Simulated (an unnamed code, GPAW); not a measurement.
**Geometry or basis: what sets the conductance of a Ti chain with an Ag atom bridging one bond**

Aim: the conductance of a Ti chain with an Ag atom bridging one bond after relaxation, and whether geometry, basis or functional moves it most.

Calculated with GPAW 26.7.0 and the unnamed code; unnamed-code plane waves; relaxation of the junction with the lead ends held; PAW set soft_1, in the first sound run; inputs show where later runs differ.

## (1) Set-up

The cell holds 17 atoms: 16 Ti and 1 Ag. Its edges and angles: a = 9.000 Å, b = 9.000 Å, c = 37.000 Å, α = 90.0°, β = 90.0°, γ = 90.0°. Regions: left lead, 8 atoms (8 Ti); channel, 1 atom (1 Ag); right lead, 8 atoms (8 Ti). Vacuum lies along a and b. The structure is stacked along c, and the current runs across the ab planes.

## (2) Relaxing the atoms

Transmission follows bond lengths closely, so the atoms between the held lead ends are relaxed first, from a slightly shaken start that lets symmetry break.

Contents of input.yaml:

```yaml
crystal:
  lattice:
    - [9.0, 0.0, 0.0]
    - [0.0, 9.0, 0.0]
    - [0.0, 0.0, 37.0]
  atoms:
    - { symbol: Ti, position: [0.5, 0.5, 0.0310810811] }
    - { symbol: Ti, position: [0.5, 0.5, 0.0932432432] }
    - { symbol: Ti, position: [0.5, 0.5, 0.1554054054] }
    - { symbol: Ti, position: [0.5, 0.5, 0.2175675676] }
    - { symbol: Ti, position: [0.5, 0.5, 0.2797297297] }
    - { symbol: Ti, position: [0.5, 0.5, 0.3418918919] }
    - { symbol: Ti, position: [0.5036708748, 0.5011281043, 0.4036162393] }
    - { symbol: Ti, position: [0.4957991938, 0.4936845958, 0.4662313283] }
    - { symbol: Ag, position: [0.7307646327, 0.4970928135, 0.4998200247] }
    - { symbol: Ti, position: [0.4998271799, 0.4924107239, 0.5345339026] }
    - { symbol: Ti, position: [0.493243848, 0.506198747, 0.596424785] }
    - { symbol: Ti, position: [0.5, 0.5, 0.6581081081] }
    - { symbol: Ti, position: [0.5, 0.5, 0.7202702703] }
    - { symbol: Ti, position: [0.5, 0.5, 0.7824324324] }
    - { symbol: Ti, position: [0.5, 0.5, 0.8445945946] }
    - { symbol: Ti, position: [0.5, 0.5, 0.9067567568] }
    - { symbol: Ti, position: [0.5, 0.5, 0.9689189189] }
kpoints:
  mp_grid: { grid: [1, 1, 2] }
hamiltonian:
  xc: pbe
  pseudopotentials: { kind: paw, paw: { folder: soft_1 } }
scf:
  occupations: { method: fermi_dirac, width: 0.1 }
relax:
  f_tol: 0.03
  max_steps: 80
  constraints: [{ sites: [0, 1, 2, 3, 4, 5, 11, 12, 13, 14, 15, 16] }]
```

Started as:

```console
> dft run input.yaml --threads 4 --pin off --max-ram 8192MiB --backend cpu --events-out ev --progress --plain --runs-dir out
```

Numbers of over 12 decimals in the logs are rounded to 6 here.

Output:

```text
Engine: dft, aarch64-unknown-linux-gnu
Pseudopotentials: kind: paw
Pseudopotential: Ti, paw, valence charge 12, recommended cutoff 420 eV (normal), soft_1/Ti.paw
Pseudopotential: Ag, paw, valence charge 19, recommended cutoff 420 eV (normal), soft_1/Ag.paw
Functional definition: PBE
  parameter kappa = 0.804
  parameter beta = 0.066725
  exchange = pbe_x(kappa = kappa, mu = beta*pi^2/3)
  correlation = pbe_c(beta = beta)
Crystal: 17 atoms, lattice volume = 2997.000 Å³
Basis set: ecut = 420 eV, 58559 PW (Γ), exchange–correlation on 128×128×500 points (8 copies of the dense FFT grid, shifted against one another)
Bands: 127, of which v1, the nominal top of the filled ones, is band 106 counted from 1 (105 counted from 0)
Symmetry: 1 space group operations
Space group: P1 (ITA 1), of the structure as read, at distance tolerance 1.4e-4 Å
k-points: 2
Non-local potential: Ti, projectors of the file, l = 0: 3, l = 1: 2, l = 2: 3, l = 3: 1
Non-local potential: Ag, projectors of the file, l = 0: 3, l = 1: 2, l = 2: 2, l = 3: 1
PAW form: soft (Blöchl's): semilocal exchange-correlation on the pseudo side does not see the compensation charge
PAW one-centre angular grid: Ti, 590 points (default); XC on 64 Gauss nodes
PAW one-centre angular grid: Ag, 590 points (default); XC on 64 Gauss nodes
Initial density: superposition of atomic densities (neutral atoms: chi_scale 0, normalization atom)
Initial wavefunctions: pseudopotential atomic-orbital guess
Functional: x = pbe(κ = 0.804, μ = 0.219515), c = pbe(β = 0.066725)
SCF iter   1: F=—  HF=-47553.421827 eV  |F-HF|=—  |Δ(HF+E_count)|=         —  Δρ=4.44e-2  dr2=1.04e2  ethr=3.10e-3  ⟨swp⟩=8.0  Hψ=2052  notcnv=0
automatic band count: the SCF goes on with 148 bands, as 127 were too few: the levels above may hold too much charge
preconditioner: auto → LDOS  [metal: Δε(μ)=0.022 eV  Ē_g=2.326 eV  σ=0.100 eV  W_gap=0.05  n_scr=288 (ndim 8)  ℏωp=5.9 eV  f_vac=0.656  D(μ)=38.83/eV (n_scr^D=166)  β→1.0]
SCF iter   2: F=—  HF=-47534.670668 eV  |F-HF|=—  |Δ(HF+E_count)|=    1.88e1  Δρ=4.05e-2  dr2=5.95e1  ethr=3.10e-3  ⟨swp⟩=21.5  Hψ=2278  notcnv=0
SCF iter   3: F=—  HF=-47528.088796 eV  |F-HF|=—  |Δ(HF+E_count)|=    6.58e0  Δρ=8.29e-3  dr2=6.62e0  ethr=3.10e-3  ⟨swp⟩=6.0  Hψ=1004  notcnv=0
SCF iter   4: F=—  HF=-47527.371337 eV  |F-HF|=—  |Δ(HF+E_count)|=   7.17e-1  Δρ=6.69e-3  dr2=2.11e0  ethr=3.10e-3  ⟨swp⟩=6.5  Hψ=801  notcnv=0
SCF iter   5: F=—  HF=-47526.919774 eV  |F-HF|=—  |Δ(HF+E_count)|=   4.52e-1  Δρ=2.38e-3  dr2=6.20e-1  ethr=1.00e-3  ⟨swp⟩=9.5  Hψ=1017  notcnv=0
SCF iter   6: F=—  HF=-47526.914615 eV  |F-HF|=—  |Δ(HF+E_count)|=   5.16e-3  Δρ=1.26e-3  dr2=1.52e-1  ethr=2.94e-4  ⟨swp⟩=2.0  Hψ=406  notcnv=0
SCF iter   7: F=—  HF=-47526.919914 eV  |F-HF|=—  |Δ(HF+E_count)|=   5.30e-3  Δρ=6.92e-4  dr2=2.98e-2  ethr=7.20e-5  ⟨swp⟩=2.0  Hψ=341  notcnv=0
SCF iter   8: F=—  HF=-47526.919208 eV  |F-HF|=—  |Δ(HF+E_count)|=   7.06e-4  Δρ=2.53e-4  dr2=4.67e-3  ethr=1.41e-5  ⟨swp⟩=2.0  Hψ=379  notcnv=0
SCF iter   9: F=—  HF=-47526.919593 eV  |F-HF|=—  |Δ(HF+E_count)|=   3.85e-4  Δρ=1.68e-4  dr2=1.90e-3  ethr=2.21e-6  ⟨swp⟩=3.5  Hψ=456  notcnv=0
SCF iter  10: F=—  HF=-47526.919454 eV  |F-HF|=—  |Δ(HF+E_count)|=   1.39e-4  Δρ=4.29e-5  dr2=1.09e-4  ethr=8.98e-7  ⟨swp⟩=3.5  Hψ=407  notcnv=0
SCF iter  11: F=—  HF=-47526.919460 eV  |F-HF|=—  |Δ(HF+E_count)|=   6.49e-6  Δρ=2.18e-5  dr2=3.41e-5  ethr=5.15e-8  ⟨swp⟩=4.0  Hψ=453  notcnv=0
SCF iter  12: F=-47526.919461 eV  HF=-47526.919463 eV  |F-HF|=2.57e-6  |Δ(HF+E_count)|=   2.73e-6  Δρ=9.93e-6  dr2=5.89e-6  ethr=1.07e-8  ⟨swp⟩=4.5  Hψ=816  notcnv=0
SCF 1 converged in 12 iterations: F = -47526.919461 eV  dr2 = 5.89e-6
  greatest PAW one-centre occupation: 1.001 electrons in one spin orbital (limit 2), on the Ag atom at site 8 (counted from 0), in its partial waves of l = 0
relax step   1: F+E_penalty+E_count = -47526.91946051 eV  Δ(F+E_penalty+E_count) = +0.000e0 eV  max|allowed force component| = 2.610e0 eV/Å  Δτ_max = 0.0000 Å  (12 SCF iters, dr2 threshold 2.25e-5 eV, accepted)
Bands: 148, of which v1, the nominal top of the filled ones, is band 106 counted from 1 (105 counted from 0)
Initial density: handed on by an earlier stage of this run
Initial wavefunctions: those handed on with the density
iter 1 solved again at ethr=2.00e-4 eV; its pass at ethr=3.10e-3 eV (dr2=4.23e-1 eV) is discarded
SCF iter   1: F=—  HF=-47527.397432 eV  |F-HF|=—  |Δ(HF+E_count)|=         —  Δρ=3.20e-3  dr2=9.51e-1  ethr=2.00e-4  ⟨swp⟩=1.5  Hψ=959  notcnv=0
eigensolver tolerance schedule calibrated: the retry pair's looser diagonalisation under-reported the residual by θ = 0.56 (0.47/decade); ethr = c·dr2/N_el runs at the constant in force after the calibration composes with the one it found (an armed cap, an earlier calibration), c = 4.6e-3
preconditioner: auto → LDOS  [metal: Δε(μ)=0.012 eV  Ē_g=2.106 eV  σ=0.100 eV  W_gap=0.03  n_scr=288 (ndim 8)  ℏωp=5.9 eV  f_vac=0.685  D(μ)=61.43/eV (n_scr^D=346)  β→1.0]
SCF iter   2: F=—  HF=-47527.437211 eV  |F-HF|=—  |Δ(HF+E_count)|=   3.98e-2  Δρ=3.32e-3  dr2=5.99e-1  ethr=2.07e-5  ⟨swp⟩=3.5  Hψ=711  notcnv=0
SCF iter   3: F=—  HF=-47527.320746 eV  |F-HF|=—  |Δ(HF+E_count)|=   1.16e-1  Δρ=4.99e-4  dr2=1.90e-2  ethr=1.30e-5  ⟨swp⟩=3.0  Hψ=705  notcnv=0
SCF iter   4: F=—  HF=-47527.321641 eV  |F-HF|=—  |Δ(HF+E_count)|=   8.95e-4  Δρ=2.23e-4  dr2=2.98e-3  ethr=4.13e-7  ⟨swp⟩=3.0  Hψ=608  notcnv=0
SCF iter   5: F=—  HF=-47527.321588 eV  |F-HF|=—  |Δ(HF+E_count)|=   5.33e-5  Δρ=1.12e-4  dr2=9.96e-4  ethr=6.48e-8  ⟨swp⟩=3.0  Hψ=605  notcnv=0
SCF iter   6: F=—  HF=-47527.321681 eV  |F-HF|=—  |Δ(HF+E_count)|=   9.25e-5  Δρ=4.73e-5  dr2=1.54e-4  ethr=2.16e-8  ⟨swp⟩=3.0  Hψ=560  notcnv=0
SCF iter   7: F=-47527.321670 eV  HF=-47527.321690 eV  |F-HF|=2.06e-5  |Δ(HF+E_count)|=   9.54e-6  Δρ=2.12e-5  dr2=3.12e-5  ethr=2.17e-9  ⟨swp⟩=1.0  Hψ=957  notcnv=0
SCF 2 converged in 7 iterations: F = -47527.321670 eV  dr2 = 3.12e-5
relax step   2: F+E_penalty+E_count = -47527.32166953 eV  Δ(F+E_penalty+E_count) = -4.022e-1 eV  max|allowed force component| = 5.876e-1 eV/Å  Δτ_max = 0.1499 Å  (7 SCF iters, dr2 threshold 1.00e-4 eV, accepted)
iter 1 solved again at ethr=1.24e-3 eV; its pass at ethr=3.10e-3 eV (dr2=2.61e0 eV) is discarded
SCF iter   1: F=—  HF=-47527.714025 eV  |F-HF|=—  |Δ(HF+E_count)|=         —  Δρ=6.29e-3  dr2=3.44e0  ethr=1.24e-3  ⟨swp⟩=1.0  Hψ=1158  notcnv=0
preconditioner: auto → LDOS  [metal: Δε(μ)=0.002 eV  Ē_g=2.043 eV  σ=0.100 eV  W_gap=0.00  n_scr=288 (ndim 8)  ℏωp=5.9 eV  f_vac=0.684  D(μ)=59.19/eV (n_scr^D=346)  β→1.0]
[...]
relax step  15: F+E_penalty+E_count = -47528.99103130 eV  Δ(F+E_penalty+E_count) = -1.553e-2 eV  max|allowed force component| = 7.336e-2 eV/Å  Δτ_max = 0.2000 Å  (10 SCF iters, dr2 threshold 2.96e-6 eV, accepted)
relax step  16: F+E_penalty+E_count = -47528.99412613 eV  Δ(F+E_penalty+E_count) = -3.095e-3 eV  max|allowed force component| = 3.343e-2 eV/Å  Δτ_max = 0.0978 Å  (9 SCF iters, dr2 threshold 2.35e-6 eV, accepted)
relax step  17: F+E_penalty+E_count = -47528.99591373 eV  Δ(F+E_penalty+E_count) = -1.788e-3 eV  max|allowed force component| = 5.916e-2 eV/Å  Δτ_max = 0.1799 Å  (11 SCF iters, accepted)
relax step  18: F+E_penalty+E_count = -47528.99664326 eV  Δ(F+E_penalty+E_count) = -7.295e-4 eV  max|allowed force component| = 7.698e-2 eV/Å  Δτ_max = 0.0991 Å  (10 SCF iters, accepted)
relax step  19: F+E_penalty+E_count = -47528.99802541 eV  Δ(F+E_penalty+E_count) = -1.382e-3 eV  max|allowed force component| = 3.032e-2 eV/Å  Δτ_max = 0.0399 Å  (6 SCF iters, dr2 threshold 5.93e-6 eV, accepted)
relax step  20: F+E_penalty+E_count = -47529.00043318 eV  Δ(F+E_penalty+E_count) = -2.408e-3 eV  max|allowed force component| = 9.073e-3 eV/Å  Δτ_max = 0.1124 Å  (10 SCF iters, accepted)
relax step  21: F+E_penalty+E_count = -47529.00274190 eV  Δ(F+E_penalty+E_count) = -2.309e-3 eV  max|allowed force component| = 6.369e-2 eV/Å  Δτ_max = 0.1952 Å  (11 SCF iters, accepted)
relax step  22: F+E_penalty+E_count = -47529.00338974 eV  Δ(F+E_penalty+E_count) = -6.478e-4 eV  max|allowed force component| = 8.772e-2 eV/Å  Δτ_max = 0.0961 Å  (10 SCF iters, accepted)
relax step  23: F+E_penalty+E_count = -47529.00492844 eV  Δ(F+E_penalty+E_count) = -1.539e-3 eV  max|allowed force component| = 4.669e-2 eV/Å  Δτ_max = 0.1078 Å  (7 SCF iters, dr2 threshold 7.69e-6 eV, accepted)
relax step  24: F+E_penalty+E_count = -47529.00582107 eV  Δ(F+E_penalty+E_count) = -8.926e-4 eV  max|allowed force component| = 3.220e-2 eV/Å  Δτ_max = 0.0648 Å  (10 SCF iters, accepted)
relax step  25: F+E_penalty+E_count = -47529.00658363 eV  Δ(F+E_penalty+E_count) = -7.626e-4 eV  max|allowed force component| = 3.646e-2 eV/Å  Δτ_max = 0.0657 Å  (10 SCF iters, accepted)
relax step  26: F+E_penalty+E_count = -47529.00703459 eV  Δ(F+E_penalty+E_count) = -4.510e-4 eV  max|allowed force component| = 4.166e-2 eV/Å  Δτ_max = 0.0723 Å  (10 SCF iters, accepted)
relax step  27: F+E_penalty+E_count = -47529.00733411 eV  Δ(F+E_penalty+E_count) = -2.995e-4 eV  max|allowed force component| = 3.910e-2 eV/Å  Δτ_max = 0.0352 Å  (7 SCF iters, dr2 threshold 1.74e-6 eV, accepted)
relax step  28: F+E_penalty+E_count = -47529.00782768 eV  Δ(F+E_penalty+E_count) = -4.936e-4 eV  max|allowed force component| = 2.063e-2 eV/Å  Δτ_max = 0.0584 Å  (8 SCF iters, dr2 threshold 1.35e-6 eV, accepted)
relax step  29: F+E_penalty+E_count = -47529.00782834 eV  Δ(F+E_penalty+E_count) = -6.610e-7 eV  max|allowed force component| = 2.071e-2 eV/Å  Δτ_max = 0.0000 Å  (4 SCF iters, accepted)
relax step  30: F+E_penalty+E_count = -47529.00815163 eV  Δ(F+E_penalty+E_count) = -3.233e-4 eV  max|allowed force component| = 1.741e-2 eV/Å  Δτ_max = 0.0314 Å  (9 SCF iters, accepted)
SCF iter   1: F=—  HF=-47529.011681 eV  |F-HF|=—  |Δ(HF+E_count)|=         —  Δρ=1.05e-3  dr2=1.18e-1  ethr=7.83e-4  ⟨swp⟩=4.0  Hψ=507  notcnv=0
preconditioner: auto → LDOS  [metal: Δε(μ)=0.013 eV  Ē_g=2.136 eV  σ=0.100 eV  W_gap=0.03  n_scr=288 (ndim 8)  ℏωp=5.9 eV  f_vac=0.687  D(μ)=56.56/eV (n_scr^D=328)  β→1.0]
SCF iter   2: F=—  HF=-47529.011587 eV  |F-HF|=—  |Δ(HF+E_count)|=   9.45e-5  Δρ=7.67e-4  dr2=3.26e-2  ethr=5.61e-5  ⟨swp⟩=2.0  Hψ=395  notcnv=0
SCF iter   3: F=—  HF=-47529.008387 eV  |F-HF|=—  |Δ(HF+E_count)|=   3.20e-3  Δρ=1.49e-4  dr2=1.92e-3  ethr=1.54e-5  ⟨swp⟩=2.0  Hψ=373  notcnv=0
SCF iter   4: F=—  HF=-47529.008451 eV  |F-HF|=—  |Δ(HF+E_count)|=   6.32e-5  Δρ=6.02e-5  dr2=2.30e-4  ethr=9.09e-7  ⟨swp⟩=2.0  Hψ=303  notcnv=0
SCF iter   5: F=—  HF=-47529.008455 eV  |F-HF|=—  |Δ(HF+E_count)|=   3.96e-6  Δρ=2.79e-5  dr2=5.46e-5  ethr=1.09e-7  ⟨swp⟩=2.0  Hψ=367  notcnv=0
SCF iter   6: F=—  HF=-47529.008265 eV  |F-HF|=—  |Δ(HF+E_count)|=   1.89e-4  Δρ=1.32e-5  dr2=1.26e-5  ethr=2.59e-8  ⟨swp⟩=2.0  Hψ=353  notcnv=0
SCF iter   7: F=—  HF=-47529.008266 eV  |F-HF|=—  |Δ(HF+E_count)|=   1.12e-6  Δρ=5.06e-6  dr2=1.51e-6  ethr=5.99e-9  ⟨swp⟩=2.0  Hψ=371  notcnv=0
SCF iter   8: F=—  HF=-47529.008266 eV  |F-HF|=—  |Δ(HF+E_count)|=   1.38e-8  Δρ=1.83e-6  dr2=2.34e-7  ethr=7.17e-10  ⟨swp⟩=2.0  Hψ=413  notcnv=0
SCF iter   9: F=-47529.008266 eV  HF=-47529.008266 eV  |F-HF|=3.64e-8  |Δ(HF+E_count)|=   4.23e-8  Δρ=8.94e-7  dr2=4.72e-8  ethr=4.74e-11  ⟨swp⟩=4.0  Hψ=776  notcnv=0
SCF 31 converged in 9 iterations: F = -47529.008266 eV  dr2 = 4.72e-8
relax step  31: F+E_penalty+E_count = -47529.00826624 eV  Δ(F+E_penalty+E_count) = -1.146e-4 eV  max|allowed force component| = 1.233e-2 eV/Å  Δτ_max = 0.0473 Å  (9 SCF iters, accepted)
SCF converged after 9 iterations
Free energy (F): -47529.008266 eV
Harris-Foulkes:  -47529.008266 eV  (|F-HF|=3.64e-8)
Internal energy: -47527.212095 eV  (E = F + TS)
E sigma→0 (E₀):  -47528.110181 eV
Entropy (-TS):   -1.796171 eV (-105.657 meV/atom)
Fermi energy:    -1.673197 eV
--- Per-component energies (eV) ---
  E_band       = -5951.696919
  E_kinetic    = 5014.945902
  E_local      = -55556.339281  (includes V_loc(G=0)·N_el)
  E_nonlocal   = 1067.341419
  E_hartree    = 24672.445339
  E_xc         = -1974.708948
  E_vxc        = -2469.656715  (∫ρ·V_xc dr)
  E_paw        = -20673.478704  (= ΣΔE_a)
  E_vpaw       = -3352.877895  (= ΣTr[D̂ρ^β])
  E_aug_tail   = -0.000896  (compensation charges beyond the density's cutoff)
  E_ewald      = -77.416925
  E_smearing   = -1.796171  (= −TS)
  E_closure    = -0.000000  (closes the sum)
  Σ components = -47529.008266   (vs F -47529.008266, Δ=0.00e0)
--- Forces (eV/Å), atoms counted from 1 ---
  atom   1  Ti     0.00271209     0.00270043     0.00418638
  atom   2  Ti    -0.00573865    -0.00579587     0.02463389
  atom   3  Ti    -0.00277754    -0.00275628    -0.02790715
  atom   4  Ti    -0.02271930    -0.02324702     0.05519758
  atom   5  Ti     0.16020368     0.16047213    -0.14690335
  atom   6  Ti    -0.15356274    -0.15387950     0.34790792
  atom   7  Ti     0.00838208     0.00024336     0.00589258
  atom   8  Ti    -0.00290117     0.01095002     0.00347457
  atom   9  Ag    -0.00710358    -0.00522984    -0.01233206
  atom  10  Ti     0.00489165    -0.01082339    -0.00552331
  atom  11  Ti    -0.00457602     0.00743720     0.00777946
  atom  12  Ti     0.02403150     0.02054249     1.21697499
  atom  13  Ti     0.00037701     0.00031808    -1.96339010
  atom  14  Ti    -0.00262576    -0.00253395     0.72512448
  atom  15  Ti     0.00206338     0.00216701    -0.35642208
  atom  16  Ti    -0.00079726    -0.00089571     0.20374693
  atom  17  Ti     0.00013546     0.00021921    -0.08250944
  max |Σ_I F_I| component: 1.12e-4 eV/Å
--- Relaxed structure (31 steps of the walk, 30 accepted, 0 SCFs on fresh bases) ---
  F+E_penalty+E_count = -47529.00826624 eV   max|allowed force component| = 1.233e-2 eV/Å
  atoms:
    - { symbol: Ti, position: [0.5, 0.5, 0.0310810811] }
    - { symbol: Ti, position: [0.5, 0.5, 0.0932432432] }
    - { symbol: Ti, position: [0.5, 0.5, 0.1554054054] }
    - { symbol: Ti, position: [0.5, 0.5, 0.217568] }
    - { symbol: Ti, position: [0.5, 0.5, 0.2797297297] }
    - { symbol: Ti, position: [0.5, 0.5, 0.3418918919] }
    - { symbol: Ti, position: [0.600820, 0.601323, 0.390465] }
    - { symbol: Ti, position: [0.490669, 0.489159, 0.428113] }
    - { symbol: Ag, position: [0.649929, 0.648434, 0.475798] }
    - { symbol: Ti, position: [0.460946, 0.460813, 0.512478] }
    - { symbol: Ti, position: [0.502778, 0.501293, 0.562001] }
    - { symbol: Ti, position: [0.5, 0.5, 0.6581081081] }
    - { symbol: Ti, position: [0.5, 0.5, 0.7202702703] }
    - { symbol: Ti, position: [0.5, 0.5, 0.782432] }
    - { symbol: Ti, position: [0.5, 0.5, 0.844595] }
    - { symbol: Ti, position: [0.5, 0.5, 0.9067567568] }
    - { symbol: Ti, position: [0.5, 0.5, 0.968919] }
```

Elapsed: 8.5 min, on 4 threads of Arm Neoverse V1, shared host; peak memory 4.4 GiB.

The steps of the relaxation (22 of 31):

```tsv
step	energy less that of the first step (eV)	largest force component (eV/Å)
1	0.0000	2.6099
2	-0.4022	0.5876
4	-1.0241	1.3419
5	-1.5401	0.9776
7	-1.7000	0.5876
8	-1.7791	0.2964
10	-1.8629	0.1450
11	-1.9193	0.1645
12	-1.9752	0.1734
14	-2.0560	0.0823
15	-2.0716	0.0734
17	-2.0765	0.0592
18	-2.0772	0.0770
20	-2.0810	0.0091
21	-2.0833	0.0637
22	-2.0839	0.0877
24	-2.0864	0.0322
25	-2.0871	0.0365
27	-2.0879	0.0391
28	-2.0884	0.0206
30	-2.0887	0.0174
31	-2.0888	0.0123
```

Relaxation step 6 was tried and not accepted.

The atoms that moved most (Å):

```tsv
atom	dx	dy	dz	length
Ag9	-0.728	1.362	-0.889	1.782
Ti8	-0.046	-0.041	-1.410	1.412
Ti7	0.874	0.902	-0.487	1.347
Ti11	0.086	-0.044	-1.274	1.277
Ti10	-0.350	-0.284	-0.816	0.932
```

Final coordinates:

```cif
data_structure
_symmetry_space_group_name_H-M 'P 1'
_symmetry_Int_Tables_number 1
_cell_length_a 9.0000
_cell_length_b 9.0000
_cell_length_c 37.0000
_cell_angle_alpha 90.000
_cell_angle_beta 90.000
_cell_angle_gamma 90.000
_cell_volume 2997.00
loop_
_atom_site_label
_atom_site_type_symbol
_atom_site_fract_x
_atom_site_fract_y
_atom_site_fract_z
_atom_site_occupancy
Ti1 Ti 0.50000 0.50000 0.03108 1
Ti2 Ti 0.50000 0.50000 0.09324 1
Ti3 Ti 0.50000 0.50000 0.15541 1
Ti4 Ti 0.50000 0.50000 0.21757 1
Ti5 Ti 0.50000 0.50000 0.27973 1
Ti6 Ti 0.50000 0.50000 0.34189 1
Ti7 Ti 0.60082 0.60132 0.39046 1
Ti8 Ti 0.49067 0.48916 0.42811 1
Ag9 Ag 0.64993 0.64843 0.47580 1
Ti10 Ti 0.46095 0.46081 0.51248 1
Ti11 Ti 0.50278 0.50129 0.56200 1
Ti12 Ti 0.50000 0.50000 0.65811 1
Ti13 Ti 0.50000 0.50000 0.72027 1
Ti14 Ti 0.50000 0.50000 0.78243 1
Ti15 Ti 0.50000 0.50000 0.84459 1
Ti16 Ti 0.50000 0.50000 0.90676 1
Ti17 Ti 0.50000 0.50000 0.96892 1
```

Numbers from this step:

| Item | Value |
| --- | --- |
| free energy | -47529.0083 eV |
| smearing term TS | 1.796 eV |
| symmetry operations | 1 |

The relaxation lowered the energy of the cell by 2.09 eV.

(Continued in part 2 of 4.)

[Logs are printed without paths, hosts, clocks, repeated set-up lines and the standing remarks that a program may print on its own settings, such as how far it seeks lower states.]

[Hosts, paths, dates, database ids (printed as entryN), source tags and the programs' standing remarks are cut or masked in the printed files.]
